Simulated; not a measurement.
Some values are withheld and marked by numbers in brackets.

## Photoemission of NH bridging a bond of graphene in every 18 sites

The cell holds 20 atoms: 1 H, 1 N and 18 C. Cell: a = 7.401 Å, b = 7.401 Å, c = 16.369 Å, α = 90.0°, β = 90.0°, γ = 120.0°. It derives from C. How the cell was made: modified sheet; group set over a bond; group: NH. Vacuum lies along c.

```
method                                                         : DFT, PBE, plane-wave PAW, default files, scalar-relativistic
program                                                        : unnamed code
settings of one run                                            : cutoff 420 eV, 6×6×1 k-mesh, Fermi-Dirac occupations, smearing width 0.03 eV, collinear spin, photon energies (21.2, 150, 1253.6, 1486.7, 8047.8) eV, gaussian fwhm 0.45 eV, lorentzian fwhm at zero 0.2 eV, sample temperature 300 K, light unpolarised, analyser angle 45 deg from the beam (unpolarised) or the polarisation (linear), emission gaussian fwhm 0.2 eV, DOS method Gaussian, spectral half width 0.08 eV, supercell matrix ([3, 0, 0], [0, 3, 0], [0, 0, 1]), primitive lattice ([2.467, 0.0, 0.0], [-1.2335, 2.136485, 0.0], [0.0, 0.0, 16.369455]) Å, paw, dipole on, starting moments on C, H and N, summing to 3.6 μB
cost                                                           : 3 runs, 13 min in all on 8 threads of Arm Neoverse N1, shared host (the runs of this entry)
notes                                                          : In doubt: the core-hole state may not be the lowest (in some of the runs), which bears on core levels
work function                                                  : [1]
C core shifts among the listed atoms, from the last listed one : -1.73 to +0.00 eV
```

Fill in the bracketed values.

[1] work function (HC18N): 4.32 eV (other face 4.25 eV). The Fermi level of NH bridging a bond of graphene in every 18 sites lies 4.32 eV (other face 4.25 eV) below the vacuum.

[Logs are printed without paths, hosts, clocks, repeated set-up lines and the standing remarks that a program may print on its own settings, such as how far it seeks lower states.]

[Hosts, paths, dates, database ids (printed as entryN), source tags and the programs' standing remarks are cut or masked in the printed files.]

[Maps of the electrostatic potential energy from the program leave out the sawtooth potential of an applied field or a dipole correction, so their vacuum need not be flat; work functions include it.]
